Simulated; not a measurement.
# NaCl (001) on SrNbO3(001): work function and capacitance, part 3 of 7

Aim: how a film of NaCl (001) changes the work function of SrNbO3(001), and how thick it looks to a field.

Plane-wave DFT, PBE-D3(BJ), built-in PAW.

So far, work function, upper face (eV): step 2 (the bare metal) 2.03; step 3 (17 atoms, units 1) 2.20.

### Step 6. Relaxing in the field, 17 atoms, units 1, field 0.1 V/Å

Now the atoms may follow the field. A weak field makes forces of meV/Å to tens of meV/Å, so the force tolerance is set well below the usual one.

input.yaml reads:

```yaml
crystal:
  lattice:
    - [3.98808225, 0.0, 0.0]
    - [0.0, 3.98808225, 0.0]
    - [0.0, 0.0, 31.5792950595]
  atoms:
    - { symbol: Sr, position: [0.0, 0.0, 0.2849968621] }
    - { symbol: O, position: [0.5, 0.5, 0.2849968621] }
    - { symbol: Nb, position: [0.5, 0.5, 0.3490533589] }
    - { symbol: O, position: [0.0, 0.5, 0.3490533589] }
    - { symbol: O, position: [0.5, 0.0, 0.3490533589] }
    - { symbol: Sr, position: [0.0, 0.0, 0.4131098557] }
    - { symbol: O, position: [0.5, 0.5, 0.4131098557] }
    - { symbol: Nb, position: [0.5, 0.5, 0.4774542523] }
    - { symbol: O, position: [0.0, 0.5, 0.477227692] }
    - { symbol: O, position: [0.5, 0.0, 0.477227692] }
    - { symbol: Sr, position: [0.0, 0.0, 0.5456828605] }
    - { symbol: O, position: [0.5, 0.5, 0.541747252] }
    - { symbol: Nb, position: [0.5, 0.5, 0.6032532599] }
    - { symbol: O, position: [0.0, 0.5, 0.604703092] }
    - { symbol: O, position: [0.5, 0.0, 0.604703092] }
    - { symbol: Na, position: [0.5, 0.5, 0.7321022384] }
    - { symbol: Cl, position: [0.0, 0.0, 0.7303864623] }
kpoints:
  mp_grid: { grid: [8, 8, 1] }
hamiltonian:
  xc: pbe
  dispersion: d3bj
scf:
  occupations: { method: fermi_dirac, width: 0.1 }
  convergence: { dr2_threshold: 1.0e-10 }
efield:
  axis: 3
  dipole_correction: true
  ramp_position: 0.97
  ramp_width: 0.06
  amplitude: 0.1
relax:
  f_tol: 0.001
  max_steps: 60
  constraints: [{ sites: [0, 1, 2, 3, 4, 5, 6] }]
output:
  write_potential: true
  write_density: true
  volumetric_format: npy
```

Run with:

```
$ dft run input.yaml --threads 4 --pin off --max-ram 12288MiB --backend cpu --events-out ev --progress --plain --runs-dir out
```

Numbers of over 12 decimals in the logs are rounded to 6 here.

Output:

```text
[...]
Crystal: 17 atoms, lattice volume = 502.262 Å³
Basis set: ecut = 420 eV, 9825 PW (Γ), exchange–correlation on 54×54×432 points (8 copies of the dense FFT grid, shifted against one another)
Bands: 87, of which v1, the nominal top of the filled ones, is band 70 counted from 1 (69 counted from 0)
Symmetry: 8 space group operations
[...]
k-points: 15 of 64
[...]
SCF iter   1: F=—  HF=-32010.085440 eV  |F-HF|=—  |Δ(HF+E_count)|=         —  Δρ=1.18e-1  dr2=8.83e1  ethr=3.10e-3  p=0.152 e·Å  D=5.48e-2 V/Å  ΔV_dip=-1.73 eV  dr2_dipole=1.27e0  V_vac-E_F(+/−)=5.53/4.36 eV  ⟨swp⟩=12.7  Hψ=7608  notcnv=0
[...]
SCF iter  21: F=-31987.077233 eV  HF=-31987.077233 eV  |F-HF|=9.82e-11  |Δ(HF+E_count)|=  3.46e-10  Δρ=5.10e-8  dr2=2.91e-11  ethr=1.00e-12  p=0.175 e·Å  D=6.30e-2 V/Å  ΔV_dip=-1.99 eV  dr2_dipole=6.44e-17  V_vac-E_F(+/−)=2.86/1.95 eV  ⟨swp⟩=8.1  Hψ=7124  notcnv=0
[...]
SCF 1 converged in 21 iterations: F = -31987.077233 eV  dr2 = 2.91e-11
[...]
relax step   1: F+E_penalty+E_count = -31987.07723278 eV  Δ(F+E_penalty+E_count) = +0.000e0 eV  max|allowed force component| = 3.244e-2 eV/Å  Δτ_max = 0.0000 Å  (21 SCF iters, accepted)
[...]
SCF iter  10: F=-31987.077676 eV  HF=-31987.077676 eV  |F-HF|=1.49e-10  |Δ(HF+E_count)|=  8.00e-11  Δρ=5.22e-8  dr2=3.12e-11  ethr=1.00e-12  p=0.189 e·Å  D=6.79e-2 V/Å  ΔV_dip=-2.14 eV  dr2_dipole=2.20e-13  V_vac-E_F(+/−)=2.70/1.95 eV  ⟨swp⟩=7.8  Hψ=7097  notcnv=0
[...]
SCF 2 converged in 10 iterations: F = -31987.077676 eV  dr2 = 3.12e-11
relax step   2: F+E_penalty+E_count = -31987.07767574 eV  Δ(F+E_penalty+E_count) = -4.430e-4 eV  max|allowed force component| = 1.127e-2 eV/Å  Δτ_max = 0.0276 Å  (10 SCF iters, accepted)
SCF iter   1: F=—  HF=-31987.074453 eV  |F-HF|=—  |Δ(HF+E_count)|=         —  Δρ=7.42e-5  dr2=1.29e-4  ethr=1.94e-6  p=0.189 e·Å  D=6.79e-2 V/Å  ΔV_dip=-2.14 eV  dr2_dipole=8.12e-5  V_vac-E_F(+/−)=2.70/1.95 eV  ⟨swp⟩=4.1  Hψ=2805  notcnv=0  defer=17
[...]
SCF iter   9: F=-31987.077738 eV  HF=-31987.077738 eV  |F-HF|=2.22e-10  |Δ(HF+E_count)|=  1.96e-10  Δρ=5.58e-8  dr2=2.50e-11  ethr=1.00e-12  p=0.185 e·Å  D=6.68e-2 V/Å  ΔV_dip=-2.11 eV  dr2_dipole=1.20e-12  V_vac-E_F(+/−)=2.74/1.95 eV  ⟨swp⟩=7.9  Hψ=7192  notcnv=0
[...]
SCF 3 converged in 9 iterations: F = -31987.077738 eV  dr2 = 2.50e-11
relax step   3: F+E_penalty+E_count = -31987.07773847 eV  Δ(F+E_penalty+E_count) = -6.272e-5 eV  max|allowed force component| = 4.625e-3 eV/Å  Δτ_max = 0.0142 Å  (9 SCF iters, accepted)
[...]
relax step   4: F+E_penalty+E_count = -31987.07773945 eV  Δ(F+E_penalty+E_count) = -9.826e-7 eV  max|allowed force component| = 1.463e-3 eV/Å  Δτ_max = 0.0025 Å  (7 SCF iters, accepted)
SCF iter   1: F=—  HF=-31987.074451 eV  |F-HF|=—  |Δ(HF+E_count)|=         —  Δρ=2.05e-5  dr2=5.15e-6  ethr=1.36e-8  p=0.185 e·Å  D=6.68e-2 V/Å  ΔV_dip=-2.11 eV  dr2_dipole=2.29e-6  V_vac-E_F(+/−)=2.74/1.95 eV  ⟨swp⟩=2.2  Hψ=2726  notcnv=0  defer=16
[...]
SCF iter   7: F=-31987.077740 eV  HF=-31987.077740 eV  |F-HF|=1.24e-10  |Δ(HF+E_count)|=  2.00e-10  Δρ=5.24e-8  dr2=3.89e-11  ethr=1.00e-12  p=0.185 e·Å  D=6.68e-2 V/Å  ΔV_dip=-2.11 eV  dr2_dipole=4.59e-12  V_vac-E_F(+/−)=2.74/1.95 eV  ⟨swp⟩=7.5  Hψ=6885  notcnv=0
[...]
SCF 5 converged in 7 iterations: F = -31987.077740 eV  dr2 = 3.89e-11
relax step   5: F+E_penalty+E_count = -31987.07773983 eV  Δ(F+E_penalty+E_count) = -3.821e-7 eV  max|allowed force component| = 3.546e-4 eV/Å  Δτ_max = 0.0008 Å  (7 SCF iters, accepted)
[...]
SCF converged after 7 iterations
Free energy (F): -31987.077740 eV
[...]
Internal energy: -31986.919719 eV  (E = F + TS)
E sigma→0 (E₀):  -31986.998730 eV
Entropy (-TS):   -0.158021 eV (-9.295 meV/atom)
Fermi energy:    4.646836 eV
Dipole field:    D = 0.066796 V/Å  (p = 0.185404 e·Å, saw-weighted, corrected)
Work function:   not extracted (applied field tilts the vacuum); planar V_es + V_field profile in the machine report
[...]
--- Forces (eV/Å), atoms counted from 1 ---
  atom   1  Sr    -0.00000000     0.00000000     0.51054407
  atom   2  O      0.00000000     0.00000000    -0.20376270
  atom   3  Nb    -0.00000000     0.00000000    -0.88927363
  atom   4  O      0.00000000     0.00000000     0.15139217
  atom   5  O     -0.00000000     0.00000000     0.15139217
  atom   6  Sr    -0.00000000     0.00000000     0.24042996
  atom   7  O      0.00000000     0.00000000     0.03937225
  atom   8  Nb    -0.00000000     0.00000000    -0.00035456
  atom   9  O     -0.00000000     0.00000000     0.00016232
  atom  10  O      0.00000000     0.00000000     0.00016232
  atom  11  Sr     0.00000000     0.00000000    -0.00005872
  atom  12  O      0.00000000     0.00000000     0.00008453
  atom  13  Nb     0.00000000     0.00000000     0.00006556
  atom  14  O     -0.00000000     0.00000000    -0.00004226
  atom  15  O      0.00000000     0.00000000    -0.00004226
  atom  16  Na     0.00000000     0.00000000     0.00006134
  atom  17  Cl     0.00000000     0.00000000    -0.00008320
  max |Σ_I F_I| component: 4.94e-5 eV/Å
--- Band table (eV; the first three rows and the last of 15) ---
  k-point 0: bands = [... 66 lower, 0.8388, 0.8388, 3.3721, 3.6306, 3.6636, 3.6636, 3.8732, 4.4031, ... 13 higher]
  k-point 1: bands = [... 66 lower, 0.6759, 0.7079, 3.6814, 3.8052, 4.0030, 4.0462, 4.2914, 4.5277, ... 13 higher]
  k-point 2: bands = [... 66 lower, 0.4888, 0.7713, 3.7663, 4.6608, 4.7292, 4.7997, 4.9450, 4.9736, ... 13 higher]
  k-point 14: bands = [... 66 lower, 1.0274, 1.5263, 5.9119, 6.2385, 6.2385, 6.4561, 6.4561, 6.7908, ... 13 higher]
--- Relaxed structure (5 steps of the walk, 5 accepted, 0 SCFs on fresh bases) ---
  F+E_penalty+E_count = -31987.07773983 eV   max|allowed force component| = 3.546e-4 eV/Å
  atoms:
    - { symbol: Sr, position: [0.0, 0.0, 0.2849968621] }
    - { symbol: O, position: [0.5, 0.5, 0.2849968621] }
    - { symbol: Nb, position: [0.5, 0.5, 0.3490533589] }
    - { symbol: O, position: [0.0, 0.5, 0.3490533589] }
    - { symbol: O, position: [0.5, 0.0, 0.3490533589] }
    - { symbol: Sr, position: [0.0, 0.0, 0.4131098557] }
    - { symbol: O, position: [0.5, 0.5, 0.4131098557] }
    - { symbol: Nb, position: [0.5, 0.5, 0.477456] }
    - { symbol: O, position: [0, 0.5, 0.477233] }
    - { symbol: O, position: [0.5, 0.0, 0.477233] }
    - { symbol: Sr, position: [0, 0.0, 0.545683] }
    - { symbol: O, position: [0.5, 0.5, 0.541752] }
    - { symbol: Nb, position: [0.5, 0.5, 0.603238] }
    - { symbol: O, position: [0, 0.5, 0.604671] }
    - { symbol: O, position: [0.5, 0.0, 0.604671] }
    - { symbol: Na, position: [0.5, 0.5, 0.732425] }
    - { symbol: Cl, position: [0, 0.0, 0.729699] }
```

The job ended after 2 min (4 threads of Arm Neoverse V1, shared host; peak memory 1.4 GiB).

Step by step:

| step | energy less that of the first step (eV) | largest force component (eV/Å) |
| --- | --- | --- |
| 1 | 0.0000 | 0.0324 |
| 2 | -0.0004 | 0.0113 |
| 3 | -0.0005 | 0.0046 |
| 4 | -0.0005 | 0.0015 |
| 5 | -0.0005 | 0.0004 |

Forces are held to the 8 operations that the run works with; a distortion that breaks them can't arise in this run.

The atoms that moved most (Å):

| atom | dx | dy | dz | length |
| --- | --- | --- | --- | --- |
| Cl17 | 0.000 | 0.000 | -0.022 | 0.022 |
| Na16 | 0.000 | 0.000 | 0.010 | 0.010 |

Final coordinates:

```cif
data_structure
_symmetry_space_group_name_H-M 'P 1'
_symmetry_Int_Tables_number 1
_cell_length_a 3.9881
_cell_length_b 3.9881
_cell_length_c 31.5793
_cell_angle_alpha 90.000
_cell_angle_beta 90.000
_cell_angle_gamma 90.000
_cell_volume 502.26
loop_
_atom_site_label
_atom_site_type_symbol
_atom_site_fract_x
_atom_site_fract_y
_atom_site_fract_z
_atom_site_occupancy
Sr1 Sr 0.00000 0.00000 0.28500 1
O2 O 0.50000 0.50000 0.28500 1
Nb3 Nb 0.50000 0.50000 0.34905 1
O4 O 0.00000 0.50000 0.34905 1
O5 O 0.50000 0.00000 0.34905 1
Sr6 Sr 0.00000 0.00000 0.41311 1
O7 O 0.50000 0.50000 0.41311 1
Nb8 Nb 0.50000 0.50000 0.47746 1
O9 O 0.00000 0.50000 0.47723 1
O10 O 0.50000 0.00000 0.47723 1
Sr11 Sr 0.00000 0.00000 0.54568 1
O12 O 0.50000 0.50000 0.54175 1
Nb13 Nb 0.50000 0.50000 0.60324 1
O14 O 0.00000 0.50000 0.60467 1
O15 O 0.50000 0.00000 0.60467 1
Na16 Na 0.50000 0.50000 0.73243 1
Cl17 Cl 0.00000 0.00000 0.72970 1
```

Numbers from this step:

```yaml
energy_at_zero_smearing: -31986.9987 eV
dipole_along_the_normal: 0.1854 e·Å
```

The relaxation took 5 steps and lowered the energy by 5.1e-4 eV; the largest force on the free atoms ends at 3.6e-4 eV/Å.

The dipole is 0.185 e·Å.

### Step 7. Field on, atoms free, 17 atoms, units 1, field -0.1 V/Å

The opposite sign, again from the field-free geometry; the difference of the two cancels what relaxes without a field.

Edit input.yaml of step 6 so:

```diff
@@ -36,3 +36,3 @@
   ramp_width: 0.06
-  amplitude: 0.1
+  amplitude: -0.1
 relax:
```

Output:

```text
[...]
Crystal: 17 atoms, lattice volume = 502.262 Å³
Basis set: ecut = 420 eV, 9825 PW (Γ), exchange–correlation on 54×54×432 points (8 copies of the dense FFT grid, shifted against one another)
Bands: 87, of which v1, the nominal top of the filled ones, is band 70 counted from 1 (69 counted from 0)
Symmetry: 8 space group operations
[...]
k-points: 15 of 64
[...]
SCF iter   1: F=—  HF=-32010.116545 eV  |F-HF|=—  |Δ(HF+E_count)|=         —  Δρ=1.18e-1  dr2=8.85e1  ethr=3.10e-3  p=-0.152 e·Å  D=-5.48e-2 V/Å  ΔV_dip=1.73 eV  dr2_dipole=1.53e0  V_vac-E_F(+/−)=4.38/5.57 eV  ⟨swp⟩=12.5  Hψ=7527  notcnv=0
[...]
SCF iter  21: F=-31987.074813 eV  HF=-31987.074813 eV  |F-HF|=8.00e-11  |Δ(HF+E_count)|=  1.89e-10  Δρ=4.50e-8  dr2=1.75e-11  ethr=1.00e-12  p=-0.153 e·Å  D=-5.49e-2 V/Å  ΔV_dip=1.74 eV  dr2_dipole=7.40e-13  V_vac-E_F(+/−)=1.53/2.71 eV  ⟨swp⟩=8.6  Hψ=7093  notcnv=0
SCF 1 converged in 21 iterations: F = -31987.074813 eV  dr2 = 1.75e-11
[...]
relax step   1: F+E_penalty+E_count = -31987.07481281 eV  Δ(F+E_penalty+E_count) = +0.000e0 eV  max|allowed force component| = 2.751e-2 eV/Å  Δτ_max = 0.0000 Å  (21 SCF iters, accepted)
[...]
SCF iter  11: F=-31987.075198 eV  HF=-31987.075198 eV  |F-HF|=5.82e-11  |Δ(HF+E_count)|=  1.82e-10  Δρ=3.98e-8  dr2=1.30e-11  ethr=1.00e-12  p=-0.162 e·Å  D=-5.82e-2 V/Å  ΔV_dip=1.84 eV  dr2_dipole=1.20e-13  V_vac-E_F(+/−)=1.63/2.71 eV  ⟨swp⟩=8.0  Hψ=6937  notcnv=0
SCF 2 converged in 11 iterations: F = -31987.075198 eV  dr2 = 1.30e-11
relax step   2: F+E_penalty+E_count = -31987.07519821 eV  Δ(F+E_penalty+E_count) = -3.854e-4 eV  max|allowed force component| = 8.882e-3 eV/Å  Δτ_max = 0.0232 Å  (11 SCF iters, accepted)
SCF iter   1: F=—  HF=-31987.071942 eV  |F-HF|=—  |Δ(HF+E_count)|=         —  Δρ=7.78e-5  dr2=1.33e-4  ethr=1.68e-6  p=-0.162 e·Å  D=-5.82e-2 V/Å  ΔV_dip=1.84 eV  dr2_dipole=5.23e-5  V_vac-E_F(+/−)=1.63/2.71 eV  ⟨swp⟩=3.9  Hψ=2730  notcnv=0  defer=18
[...]
SCF iter   9: F=-31987.075225 eV  HF=-31987.075225 eV  |F-HF|=9.46e-11  |Δ(HF+E_count)|=  2.55e-10  Δρ=5.10e-8  dr2=2.72e-11  ethr=1.00e-12  p=-0.160 e·Å  D=-5.77e-2 V/Å  ΔV_dip=1.82 eV  dr2_dipole=1.18e-12  V_vac-E_F(+/−)=1.61/2.71 eV  ⟨swp⟩=8.1  Hψ=7161  notcnv=0
SCF 3 converged in 9 iterations: F = -31987.075225 eV  dr2 = 2.72e-11
relax step   3: F+E_penalty+E_count = -31987.07522539 eV  Δ(F+E_penalty+E_count) = -2.718e-5 eV  max|allowed force component| = 3.847e-3 eV/Å  Δτ_max = 0.0113 Å  (9 SCF iters, accepted)
[...]
relax step   4: F+E_penalty+E_count = -31987.07522655 eV  Δ(F+E_penalty+E_count) = -1.157e-6 eV  max|allowed force component| = 1.943e-3 eV/Å  Δτ_max = 0.0027 Å  (8 SCF iters, accepted)
SCF iter   1: F=—  HF=-31987.071913 eV  |F-HF|=—  |Δ(HF+E_count)|=         —  Δρ=2.05e-5  dr2=5.23e-6  ethr=1.41e-8  p=-0.160 e·Å  D=-5.77e-2 V/Å  ΔV_dip=1.82 eV  dr2_dipole=1.50e-6  V_vac-E_F(+/−)=1.61/2.71 eV  ⟨swp⟩=2.3  Hψ=2744  notcnv=0  defer=18
[...]
SCF iter   7: F=-31987.075227 eV  HF=-31987.075227 eV  |F-HF|=7.28e-11  |Δ(HF+E_count)|=  5.82e-11  Δρ=1.09e-7  dr2=9.59e-11  ethr=1.00e-12  p=-0.160 e·Å  D=-5.77e-2 V/Å  ΔV_dip=1.82 eV  dr2_dipole=7.22e-12  V_vac-E_F(+/−)=1.61/2.71 eV  ⟨swp⟩=8.5  Hψ=7778  notcnv=0
SCF 5 converged in 7 iterations: F = -31987.075227 eV  dr2 = 9.59e-11
relax step   5: F+E_penalty+E_count = -31987.07522701 eV  Δ(F+E_penalty+E_count) = -4.590e-7 eV  max|allowed force component| = 3.316e-4 eV/Å  Δτ_max = 0.0007 Å  (7 SCF iters, accepted)
[...]
SCF converged after 7 iterations
Free energy (F): -31987.075227 eV
[...]
Internal energy: -31986.913701 eV  (E = F + TS)
E sigma→0 (E₀):  -31986.994464 eV
Entropy (-TS):   -0.161526 eV (-9.502 meV/atom)
Fermi energy:    4.734735 eV
Dipole field:    D = -0.057749 V/Å  (p = -0.160293 e·Å, saw-weighted, corrected)
Work function:   not extracted (applied field tilts the vacuum); planar V_es + V_field profile in the machine report
[...]
--- Forces (eV/Å), atoms counted from 1 ---
  atom   1  Sr     0.00000000     0.00000000     0.55338892
  atom   2  O     -0.00000000     0.00000000    -0.27144723
  atom   3  Nb     0.00000000     0.00000000    -0.83854860
  atom   4  O     -0.00000000     0.00000000     0.13811769
  atom   5  O      0.00000000     0.00000000     0.13811769
  atom   6  Sr     0.00000000     0.00000000     0.24147567
  atom   7  O     -0.00000000     0.00000000     0.03884311
  atom   8  Nb     0.00000000     0.00000000    -0.00033165
  atom   9  O     -0.00000000     0.00000000    -0.00003854
  atom  10  O     -0.00000000     0.00000000    -0.00003854
  atom  11  Sr     0.00000000     0.00000000     0.00012162
  atom  12  O     -0.00000000     0.00000000     0.00028671
  atom  13  Nb     0.00000000     0.00000000     0.00008837
  atom  14  O     -0.00000000     0.00000000    -0.00002184
  atom  15  O      0.00000000     0.00000000    -0.00002184
  atom  16  Na    -0.00000000     0.00000000    -0.00003815
  atom  17  Cl     0.00000000     0.00000000     0.00006238
  max |Σ_I F_I| component: 1.58e-5 eV/Å
--- Band table (eV; the first three rows and the last of 15) ---
  k-point 0: bands = [... 66 lower, 0.9234, 0.9234, 3.4593, 3.7183, 3.7506, 3.7506, 3.9632, 4.5295, ... 13 higher]
  k-point 1: bands = [... 66 lower, 0.7604, 0.7763, 3.7686, 3.8920, 4.0890, 4.1337, 4.3812, 4.6471, ... 13 higher]
  k-point 2: bands = [... 66 lower, 0.5667, 0.8403, 3.8538, 4.7461, 4.8158, 4.8867, 5.0557, 5.0609, ... 13 higher]
  k-point 14: bands = [... 66 lower, 1.1143, 1.6119, 5.9566, 6.3240, 6.3240, 6.5369, 6.5369, 6.8664, ... 13 higher]
--- Relaxed structure (5 steps of the walk, 5 accepted, 0 SCFs on fresh bases) ---
  F+E_penalty+E_count = -31987.07522701 eV   max|allowed force component| = 3.316e-4 eV/Å
  atoms:
    - { symbol: Sr, position: [0.0, 0.0, 0.2849968621] }
    - { symbol: O, position: [0.5, 0.5, 0.2849968621] }
    - { symbol: Nb, position: [0.5, 0.5, 0.3490533589] }
    - { symbol: O, position: [0.0, 0.5, 0.3490533589] }
    - { symbol: O, position: [0.5, 0.0, 0.3490533589] }
    - { symbol: Sr, position: [0.0, 0.0, 0.4131098557] }
    - { symbol: O, position: [0.5, 0.5, 0.4131098557] }
    - { symbol: Nb, position: [0.5, 0.5, 0.477449] }
    - { symbol: O, position: [0, 0.5, 0.477234] }
    - { symbol: O, position: [0.5, 0.0, 0.477234] }
    - { symbol: Sr, position: [0, 0.0, 0.545667] }
    - { symbol: O, position: [0.5, 0.5, 0.541748] }
    - { symbol: Nb, position: [0.5, 0.5, 0.603268] }
    - { symbol: O, position: [0, 0.5, 0.604739] }
    - { symbol: O, position: [0.5, 0.0, 0.604739] }
    - { symbol: Na, position: [0.5, 0.5, 0.731826] }
    - { symbol: Cl, position: [0, 0.0, 0.731076] }
```

Run time: 2.1 min. Hardware: 4 threads; peak memory 1.4 GiB.

The steps of the relaxation:

| step | energy less that of the first step (eV) | largest force component (eV/Å) |
| --- | --- | --- |
| 1 | 0.0000 | 0.0275 |
| 2 | -0.0004 | 0.0089 |
| 3 | -0.0004 | 0.0038 |
| 4 | -0.0004 | 0.0019 |
| 5 | -0.0004 | 0.0003 |

The run keeps the 8 symmetry operations that it works with, so distortions that break them were not tested.

The atoms that moved most (Å):

| atom | dx | dy | dz | length |
| --- | --- | --- | --- | --- |
| Cl17 | 0.000 | 0.000 | 0.022 | 0.022 |
| Na16 | 0.000 | 0.000 | -0.009 | 0.009 |

The relaxed structure:

```cif
data_structure
_symmetry_space_group_name_H-M 'P 1'
_symmetry_Int_Tables_number 1
_cell_length_a 3.9881
_cell_length_b 3.9881
_cell_length_c 31.5793
_cell_angle_alpha 90.000
_cell_angle_beta 90.000
_cell_angle_gamma 90.000
_cell_volume 502.26
loop_
_atom_site_label
_atom_site_type_symbol
_atom_site_fract_x
_atom_site_fract_y
_atom_site_fract_z
_atom_site_occupancy
Sr1 Sr 0.00000 0.00000 0.28500 1
O2 O 0.50000 0.50000 0.28500 1
Nb3 Nb 0.50000 0.50000 0.34905 1
O4 O 0.00000 0.50000 0.34905 1
O5 O 0.50000 0.00000 0.34905 1
Sr6 Sr 0.00000 0.00000 0.41311 1
O7 O 0.50000 0.50000 0.41311 1
Nb8 Nb 0.50000 0.50000 0.47745 1
O9 O 0.00000 0.50000 0.47723 1
O10 O 0.50000 0.00000 0.47723 1
Sr11 Sr 0.00000 0.00000 0.54567 1
O12 O 0.50000 0.50000 0.54175 1
Nb13 Nb 0.50000 0.50000 0.60327 1
O14 O 0.00000 0.50000 0.60474 1
O15 O 0.50000 0.00000 0.60474 1
Na16 Na 0.50000 0.50000 0.73183 1
Cl17 Cl 0.00000 0.00000 0.73108 1
```

Numbers from this step:

```yaml
energy_at_zero_smearing: -31986.9945 eV
dipole_along_the_normal: -0.1603 e·Å
```

The relaxation took 5 steps and lowered the energy by 4.1e-4 eV; the largest force on the free atoms ends at 3.3e-4 eV/Å.

The dipole is -0.160 e·Å.

(Continued in part 4 of 7.)

[Logs are printed without paths, hosts, clocks, repeated set-up lines and the standing remarks that a program may print on its own settings, such as how far it seeks lower states.]

[Hosts, paths, dates, database ids (printed as entryN), source tags and the programs' standing remarks are cut or masked in the printed files.]

[Maps of the electrostatic potential energy from the program leave out the sawtooth potential of an applied field or a dipole correction, so their vacuum need not be flat; planar profiles and work functions include it.]
